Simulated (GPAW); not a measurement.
**Cutoff, mesh and smearing for a 5-layer slab of Na(100)**

Wanted: a convergence study on the slab a 5-layer slab of Na(100).

Main program and level: GPAW 26.7.0; GPAW, PAW setups; slab in vacuum.

### 1. Set-up

The cell holds 5 atoms: 5 Na. Cell: a = 4.230 Å, b = 4.230 Å, c = 22.460 Å, α = 90.0°, β = 90.0°, γ = 90.0°. Vacuum lies along c.

### 2. Relaxation

The atoms are relaxed first, since the surface dipole, and with it the work function, follows the positions of the outer layers. The lowest 2 atoms are held at bulk positions and keep their forces.

run.py

```python
import json
import numpy as np
from ase import Atoms
from ase.constraints import FixAtoms
from ase.optimize import BFGS
from gpaw import GPAW, PW

slab = Atoms(
    ['Na', 'Na', 'Na', 'Na', 'Na'],
    positions=[
        [0.00000, 0.00000, 7.00000],
        [2.11500, 2.11500, 9.11500],
        [0.00000, 0.00000, 11.23000],
        [2.11500, 2.11500, 13.34500],
        [0.00000, 0.00000, 15.46000]],
    cell=[[4.23, 0.0, 0.0], [0.0, 4.23, 0.0], [0.0, 0.0, 22.46]],
    pbc=[True, True, False])

slab.calc = GPAW(mode=PW(400), xc='PBE', kpts={'size': (8, 8, 1), 'gamma': True},
                 occupations={'name': 'fermi-dirac', 'width': 0.1}, nbands='140%',
                 convergence={'density': 0.0001}, maxiter=200,
                 poissonsolver={'dipolelayer': 'xy'},
                 symmetry={'tolerance': 1e-3}, txt='slab.txt')
result = {}
slab.set_constraint(FixAtoms([0, 1]))
path = []
opt = BFGS(slab, maxstep=0.2)
opt.attach(lambda: path.append((slab.get_potential_energy(), slab.positions.tolist(), slab.get_forces().tolist())))
result['relaxed'] = bool(opt.run(fmax=0.05, steps=30))
result['path'] = path
energy = slab.get_potential_energy()
fermi = slab.calc.get_fermi_level()
v = slab.calc.get_electrostatic_potential().mean((0, 1)) - fermi
n = slab.calc.get_pseudo_density().mean((0, 1))
L = slab.cell[2, 2]
z = np.arange(len(v)) * L / len(v)
low, high = slab.positions[:, 2].min(), slab.positions[:, 2].max()
below, above = np.interp([low - 4.8, high + 4.8], z, v)
slopes = [np.interp(x, z, np.gradient(v, z)) for x in (low - 4.8, high + 4.8)]
eps = np.array([[slab.calc.get_eigenvalues(k, s) for k in range(len(slab.calc.get_ibz_k_points()))]
                for s in range(slab.calc.get_number_of_spins())]) - fermi
top, bottom = eps[eps < 0].max(), eps[eps > 0].min()
dipole = slab.get_dipole_moment()[2]
print(f'energy {energy:.4f} eV, Fermi level {fermi:.4f} eV, dipole {dipole:.5f} e A')
print(f'potential 4.8 A off the faces, from the Fermi level: lower {below:.4f} eV, upper {above:.4f} eV')
print(f'slope of the potential there: lower {slopes[0]:.5f}, upper {slopes[1]:.5f} eV/A')
print(f'nearest levels on the mesh: {top:.4f} and {bottom:.4f} eV')
print('magnetic moment', round(slab.get_magnetic_moment(), 3))
result.update(energy=energy, fermi=fermi, dipole=dipole, below=below, above=above, slopes=slopes, edges=[top, bottom],
              z=z.tolist(), v=v.tolist(), n=n.tolist(), positions=slab.positions.tolist(),
              forces=slab.get_forces(apply_constraint=False).tolist(), moments=slab.get_magnetic_moments().tolist())
json.dump(result, open('result.json', 'w'))
```

The run is started by

```
$ OMP_NUM_THREADS=1 OPENBLAS_NUM_THREADS=1 python run.py
```

The program printed:

```text
Step          Energy          fmax
BFGS:    0       -6.155554        0.010571
energy -6.1082 eV, Fermi level -1.1977 eV, dipole -0.00011 e A
potential 4.8 A off the faces, from the Fermi level: lower 2.6133 eV, upper 2.6133 eV
slope of the potential there: lower -0.00347, upper 0.00347 eV/A
nearest levels on the mesh: -0.0317 and 0.0197 eV
magnetic moment 0.0
```

The job ended after 32 s (1 thread of Arm Neoverse V2, shared host; peak memory 0.26 GiB).

Numbers from this step:

```yaml
dipole_along_the_normal: -1.12e-4 e·Å
levels_nearest_the_fermi_level_on_the_mesh: -0.03173, 0.01968 eV from the Fermi level
upper_work_function: 2.613 eV
lower_work_function: 2.613 eV
```

Electrostatic potential energy of an electron (without an applied field's), less the Fermi level, planar mean against z:

| z (Å) | electrostatic potential energy of an electron (without an applied field's), less the Fermi level, planar mean (eV) |
| --- | --- |
| 0.0 | 2.62 |
| 0.5 | 2.62 |
| 1.0 | 2.61 |
| 1.5 | 2.61 |
| 2.0 | 2.61 |
| 2.5 | 2.61 |
| 3.0 | 2.61 |
| 3.5 | 2.60 |
| 4.0 | 2.57 |
| 4.5 | 2.50 |
| 5.0 | 2.34 |
| 5.5 | 2.00 |
| 6.0 | 1.29 |
| 6.5 | -0.220 |
| 7.0 | -1.74 |
| 7.5 | -0.257 |
| 8.0 | 0.818 |
| 8.5 | 0.208 |
| 9.0 | -1.52 |
| 9.5 | -0.667 |
| 10.0 | 0.679 |
| 10.5 | 0.455 |
| 11.0 | -1.21 |
| 11.5 | -1.07 |
| 12.0 | 0.533 |
| 12.5 | 0.635 |
| 13.0 | -0.822 |
| 13.5 | -1.43 |
| 14.0 | 0.328 |
| 14.5 | 0.792 |
| 15.0 | -0.413 |
| 15.5 | -1.75 |
| 16.0 | -0.0591 |
| 16.5 | 1.37 |
| 17.0 | 2.04 |
| 17.5 | 2.36 |
| 18.0 | 2.51 |
| 18.5 | 2.57 |
| 19.0 | 2.60 |
| 19.5 | 2.61 |
| 20.0 | 2.61 |
| 20.5 | 2.61 |
| 21.0 | 2.61 |
| 21.5 | 2.61 |
| 22.0 | 2.62 |

The pseudo valence density, planar mean oscillates, so the rows of the table below give means over windows of 2.14 Å about each position, cut where the curve ends. Its maxima inside the range that stand out by 2 % of the span (Å: e/Å³): 7.1: 0.480, 9.2: 0.472, 11.3: 0.460, 13.3: 0.472, 15.4: 0.480. Its minima: 8.1: 0.0364, 10.3: 0.0350, 12.2: 0.0350, 14.3: 0.0364.

Table of pseudo valence density, planar mean by z; means over each step:

z (Å), pseudo valence density, planar mean (e/Å³) and a bar:
```
     1.07      0.000 
     3.21      0.000 
     5.35      0.013 ##
     7.49      0.182 ##############################
     9.63      0.184 ##############################
    11.77      0.184 ##############################
    13.91      0.185 ##############################
    16.05      0.163 ##########################
    18.19      0.002 
    20.33      0.000
```

The starting forces already met the threshold, so no step was taken. The largest force left on a free atom is 0.011 eV/Å.

### 3. The slab's potential

The work function is the vacuum plateau of the electrostatic potential less the Fermi level; a dipole layer lets the two faces have plateaus of their own.

Changes to run.py since step 2:

```diff
@@ -3,4 +3,2 @@
 from ase import Atoms
-from ase.constraints import FixAtoms
-from ase.optimize import BFGS
 from gpaw import GPAW, PW
@@ -20,3 +18,3 @@
                  occupations={'name': 'fermi-dirac', 'width': 0.1}, nbands='140%',
-                 convergence={'density': 0.0001}, maxiter=200,
+                 convergence={'density': 1e-05}, maxiter=200,
                  poissonsolver={'dipolelayer': 'xy'},
@@ -24,8 +22,2 @@
 result = {}
-slab.set_constraint(FixAtoms([0, 1]))
-path = []
-opt = BFGS(slab, maxstep=0.2)
-opt.attach(lambda: path.append((slab.get_potential_energy(), slab.positions.tolist(), slab.get_forces().tolist())))
-result['relaxed'] = bool(opt.run(fmax=0.05, steps=30))
-result['path'] = path
 energy = slab.get_potential_energy()
```

The program printed:

```text
energy -6.1082 eV, Fermi level -1.1977 eV, dipole -0.00011 e A
potential 4.8 A off the faces, from the Fermi level: lower 2.6133 eV, upper 2.6133 eV
slope of the potential there: lower -0.00347, upper 0.00347 eV/A
nearest levels on the mesh: -0.0317 and 0.0197 eV
magnetic moment 0.0
```

The job ended after 32 s (1 thread; peak memory 0.25 GiB).

Electrostatic potential energy of an electron (without an applied field's), less the Fermi level, planar mean against z:

z (Å), electrostatic potential energy of an electron (without an applied field's), less the Fermi level, planar mean (eV) and a bar from the least value:
```
      0.0       2.62 ##############################
      0.5       2.62 ##############################
      1.0       2.61 ##############################
      1.5       2.61 ##############################
      2.0       2.61 ##############################
      2.5       2.61 ##############################
      3.0       2.61 ##############################
      3.5       2.60 ##############################
      4.0       2.57 ##############################
      4.5       2.50 #############################
      5.0       2.34 ############################
      5.5       2.00 ##########################
      6.0       1.29 #####################
      6.5      -0.22 ###########
      7.0      -1.74 
      7.5      -0.26 ##########
      8.0       0.82 ##################
      8.5       0.21 #############
      9.0      -1.52 ##
      9.5      -0.67 #######
     10.0       0.68 #################
     10.5       0.46 ###############
     11.0      -1.21 ####
     11.5      -1.07 #####
     12.0       0.53 ################
     12.5       0.64 ################
     13.0      -0.82 ######
     13.5      -1.43 ##
     14.0       0.33 ##############
     14.5       0.79 #################
     15.0      -0.41 #########
     15.5      -1.75 
     16.0      -0.06 ############
     16.5       1.37 #####################
     17.0       2.04 ##########################
     17.5       2.36 ############################
     18.0       2.51 #############################
     18.5       2.57 ##############################
     19.0       2.60 ##############################
     19.5       2.61 ##############################
     20.0       2.61 ##############################
     20.5       2.61 ##############################
     21.0       2.61 ##############################
     21.5       2.61 ##############################
     22.0       2.62 ##############################
```

Table of pseudo valence density, planar mean by z:

| z (Å) | pseudo valence density, planar mean (e/Å³) |
| --- | --- |
| 0.00 | 1.1e-6 |
| 0.64 | 2.1e-6 |
| 1.28 | 6.5e-6 |
| 1.71 | 1.4e-5 |
| 2.35 | 4.6e-5 |
| 2.99 | 1.4e-4 |
| 3.64 | 4.4e-4 |
| 4.28 | 0.00129 |
| 4.71 | 0.00255 |
| 5.35 | 0.00642 |
| 5.99 | 0.0168 |
| 6.63 | 0.213 |
| 7.27 | 0.311 |
| 7.91 | 0.0382 |
| 8.34 | 0.0479 |
| 8.98 | 0.443 |
| 9.63 | 0.119 |
| 10.27 | 0.0350 |
| 10.91 | 0.266 |
| 11.34 | 0.460 |
| 11.98 | 0.0494 |
| 12.62 | 0.0520 |
| 13.26 | 0.472 |
| 13.90 | 0.0977 |
| 14.33 | 0.0364 |
| 14.97 | 0.133 |
| 15.62 | 0.420 |
| 16.26 | 0.0308 |
| 16.90 | 0.00850 |
| 17.54 | 0.00353 |
| 17.97 | 0.00182 |
| 18.61 | 6.3e-4 |
| 19.25 | 2.1e-4 |
| 19.89 | 6.7e-5 |
| 20.53 | 2.1e-5 |
| 20.96 | 9.7e-6 |
| 21.60 | 3.0e-6 |
| 22.25 | 1.3e-6 |

The potential is flat to 0.003 eV/Å where it is read, so the vacuum is wide enough.

### 4. Cutoff 200

The cutoff limits how sharply the smooth valence waves can vary, which tells mostly near the atoms.

Changes to run.py since step 3:

```diff
@@ -16,3 +16,3 @@
 
-slab.calc = GPAW(mode=PW(400), xc='PBE', kpts={'size': (8, 8, 1), 'gamma': True},
+slab.calc = GPAW(mode=PW(200), xc='PBE', kpts={'size': (8, 8, 1), 'gamma': True},
                  occupations={'name': 'fermi-dirac', 'width': 0.1}, nbands='140%',
```

The program printed:

```text
energy -5.4416 eV, Fermi level -1.1982 eV, dipole -0.00011 e A
potential 4.8 A off the faces, from the Fermi level: lower 2.6158 eV, upper 2.6158 eV
slope of the potential there: lower -0.00352, upper 0.00352 eV/A
nearest levels on the mesh: -0.0316 and 0.0198 eV
magnetic moment 0.0
```

Elapsed: 13 s, on 1 thread; peak memory 0.16 GiB.

The run finished. A setting was moved off its sound value on purpose, so it serves as a test and not as the result.

The fault put into the input: a cutoff under that of the base run: the energy of the cell lies 0.67 eV from the base value (ecut = 200).

Side by side:

| quantity | this run | sound run | difference |
| --- | --- | --- | --- |
| upper work function (eV) | 2.6158 | 2.6133 | 0.00250 |
| lower work function (eV) | 2.6158 | 2.6133 | 0.00250 |

### 5. Cutoff 300

The cutoff limits how sharply the smooth valence waves can vary, which tells mostly near the atoms.

Changes to run.py since step 4:

```diff
@@ -16,3 +16,3 @@
 
-slab.calc = GPAW(mode=PW(200), xc='PBE', kpts={'size': (8, 8, 1), 'gamma': True},
+slab.calc = GPAW(mode=PW(300), xc='PBE', kpts={'size': (8, 8, 1), 'gamma': True},
                  occupations={'name': 'fermi-dirac', 'width': 0.1}, nbands='140%',
```

The program printed:

```text
energy -6.0187 eV, Fermi level -1.1986 eV, dipole -0.00011 e A
potential 4.8 A off the faces, from the Fermi level: lower 2.6152 eV, upper 2.6152 eV
slope of the potential there: lower -0.00347, upper 0.00347 eV/A
nearest levels on the mesh: -0.0315 and 0.0198 eV
magnetic moment 0.0
```

It took 25 s on 1 thread; peak memory 0.21 GiB.

The run finished. A setting was moved off its sound value on purpose, so it serves as a test and not as the result.

The fault put into the input: a cutoff under that of the base run: the energy of the cell lies 0.089 eV from the base value (ecut = 300).

The two runs compared:

| quantity | this run | sound run | difference |
| --- | --- | --- | --- |
| upper work function (eV) | 2.6152 | 2.6133 | 0.00193 |
| lower work function (eV) | 2.6152 | 2.6133 | 0.00193 |

### 6. Cutoff 700: ecut = 700

The cutoff limits how sharply the smooth valence waves can vary, which tells mostly near the atoms.

Changes to run.py since step 5:

```diff
@@ -16,3 +16,3 @@
 
-slab.calc = GPAW(mode=PW(300), xc='PBE', kpts={'size': (8, 8, 1), 'gamma': True},
+slab.calc = GPAW(mode=PW(700), xc='PBE', kpts={'size': (8, 8, 1), 'gamma': True},
                  occupations={'name': 'fermi-dirac', 'width': 0.1}, nbands='140%',
```

The program printed:

```text
energy -6.1141 eV, Fermi level -1.1977 eV, dipole -0.00011 e A
potential 4.8 A off the faces, from the Fermi level: lower 2.6129 eV, upper 2.6129 eV
slope of the potential there: lower -0.00346, upper 0.00346 eV/A
nearest levels on the mesh: -0.0318 and 0.0196 eV
magnetic moment 0.0
```

Run time: 88 s. Hardware: 1 thread; peak memory 0.45 GiB.

Numbers from this step:

* levels nearest the Fermi level on the mesh: -0.03182, 0.01964 eV from the Fermi level

The electrostatic potential energy of an electron (without an applied field's), less the Fermi level, planar mean oscillates, so the rows of the table below give means over windows of 2.09 Å about each position, cut where the curve ends. Its maxima inside the range that stand out by 2 % of the span (Å: eV): 8.1: 0.838, 10.2: 0.786, 12.3: 0.786, 14.4: 0.838. Its minima: 7.0: -1.76, 9.1: -1.65, 11.2: -1.64, 13.3: -1.65, 15.5: -1.76.

Electrostatic potential energy of an electron (without an applied field's), less the Fermi level, planar mean against z; means over each step:

| z (Å) | electrostatic potential energy of an electron (without an applied field's), less the Fermi level, planar mean (eV) |
| --- | --- |
| 1.04 | 2.61 |
| 3.13 | 2.60 |
| 5.22 | 2.02 |
| 7.31 | -0.300 |
| 9.40 | -0.274 |
| 11.49 | -0.272 |
| 13.58 | -0.262 |
| 15.67 | -0.176 |
| 17.77 | 2.36 |
| 19.85 | 2.61 |
| 21.95 | 2.61 |

The pseudo valence density, planar mean by z:

z (Å), pseudo valence density, planar mean (e/Å³) and a bar:
```
      2.0      0.000 
      2.5      0.000 
      3.0      0.000 
      3.5      0.000 
      4.0      0.001 
      4.5      0.002 
      5.0      0.004 
      5.5      0.008 
      6.0      0.018 #
      6.5      0.124 ########
      7.0      0.472 ##############################
      7.5      0.131 ########
      8.0      0.037 ##
      8.5      0.078 #####
      9.0      0.448 ############################
      9.5      0.211 #############
     10.0      0.038 ##
     10.5      0.055 ####
     11.0      0.353 ######################
     11.5      0.315 ####################
     12.0      0.049 ###
     12.5      0.040 ###
     13.0      0.242 ###############
     13.5      0.421 ###########################
     14.0      0.070 ####
     14.5      0.038 ##
     15.0      0.157 ##########
     15.5      0.466 ##############################
     16.0      0.102 ######
     16.5      0.016 #
     17.0      0.007 
     17.5      0.004 
     18.0      0.002 
     18.5      0.001 
     19.0      0.000 
     19.5      0.000 
     20.0      0.000 
     20.5      0.000
```

The upper face's work function is 2.613 eV, against 2.613 eV in the first plane-wave PBE run at this geometry.

### 7. K mesh 3×3

The mesh in the plane samples the bands: a metal's Fermi level needs it dense, and band edges must lie on it.

Changes to run.py since step 6:

```diff
@@ -16,3 +16,3 @@
 
-slab.calc = GPAW(mode=PW(700), xc='PBE', kpts={'size': (8, 8, 1), 'gamma': True},
+slab.calc = GPAW(mode=PW(400), xc='PBE', kpts={'size': (3, 3, 1), 'gamma': True},
                  occupations={'name': 'fermi-dirac', 'width': 0.1}, nbands='140%',
```

The program printed:

```text
energy -6.3329 eV, Fermi level -1.3501 eV, dipole -0.00011 e A
potential 4.8 A off the faces, from the Fermi level: lower 2.7705 eV, upper 2.7705 eV
slope of the potential there: lower -0.00318, upper 0.00318 eV/A
nearest levels on the mesh: -0.1871 and 0.1211 eV
magnetic moment 0.0
```

The job ended after 8.5 s (1 thread; peak memory 0.2 GiB).

The run finished with changed settings (kpts = [3, 3]); it serves as a test.

The two runs compared:

| quantity | this run | sound run | difference |
| --- | --- | --- | --- |
| upper work function (eV) | 2.7705 | 2.6133 | 0.157 |
| lower work function (eV) | 2.7705 | 2.6133 | 0.157 |

One result that differs is the lower work function, 2.77 eV against 2.61 eV.

### 8. K mesh 5×5

The mesh in the plane samples the bands: a metal's Fermi level needs it dense, and band edges must lie on it.

Changes to run.py since step 7:

```diff
@@ -16,3 +16,3 @@
 
-slab.calc = GPAW(mode=PW(400), xc='PBE', kpts={'size': (3, 3, 1), 'gamma': True},
+slab.calc = GPAW(mode=PW(400), xc='PBE', kpts={'size': (5, 5, 1), 'gamma': True},
                  occupations={'name': 'fermi-dirac', 'width': 0.1}, nbands='140%',
```

The program printed:

```text
energy -6.0871 eV, Fermi level -1.1222 eV, dipole -0.00011 e A
potential 4.8 A off the faces, from the Fermi level: lower 2.5501 eV, upper 2.5501 eV
slope of the potential there: lower -0.00379, upper 0.00379 eV/A
nearest levels on the mesh: -0.1022 and 0.0028 eV
magnetic moment 0.0
```

Run time: 15 s. Hardware: 1 thread; peak memory 0.21 GiB.

The run finished with changed settings (kpts = [5, 5]); it serves as a test.

The two runs compared:

| quantity | this run | sound run | difference |
| --- | --- | --- | --- |
| upper work function (eV) | 2.5501 | 2.6133 | -0.0631 |
| lower work function (eV) | 2.5501 | 2.6133 | -0.0631 |

The two runs differ clearly in the upper work function: 2.55 eV against 2.61 eV.

### 9. K mesh 12×12: kpts = [12, 12]

The mesh in the plane samples the bands: a metal's Fermi level needs it dense, and band edges must lie on it.

Changes to run.py since step 8:

```diff
@@ -16,3 +16,3 @@
 
-slab.calc = GPAW(mode=PW(400), xc='PBE', kpts={'size': (5, 5, 1), 'gamma': True},
+slab.calc = GPAW(mode=PW(400), xc='PBE', kpts={'size': (12, 12, 1), 'gamma': True},
                  occupations={'name': 'fermi-dirac', 'width': 0.1}, nbands='140%',
```

The program printed:

```text
energy -6.1096 eV, Fermi level -1.2065 eV, dipole -0.00011 e A
potential 4.8 A off the faces, from the Fermi level: lower 2.6055 eV, upper 2.6055 eV
slope of the potential there: lower -0.00346, upper 0.00346 eV/A
nearest levels on the mesh: -0.0247 and 0.0097 eV
magnetic moment 0.0
```

Run time: 58 s. Hardware: 1 thread; peak memory 0.31 GiB.

This step gave:

```yaml
levels_nearest_the_fermi_level_on_the_mesh: -0.02465, 0.009729 eV from the Fermi level
upper_work_function: 2.606 eV
lower_work_function: 2.606 eV
```

The upper face's work function is 2.606 eV, against 2.613 eV in the first plane-wave PBE run at this geometry.

(Continued in part 2 of 2.)

[Logs are printed without paths, hosts, clocks, repeated set-up lines and the standing remarks that a program may print on its own settings, such as how far it seeks lower states.]

[Hosts, paths, dates, database ids (printed as entryN), source tags and the programs' standing remarks are cut or masked in the printed files.]
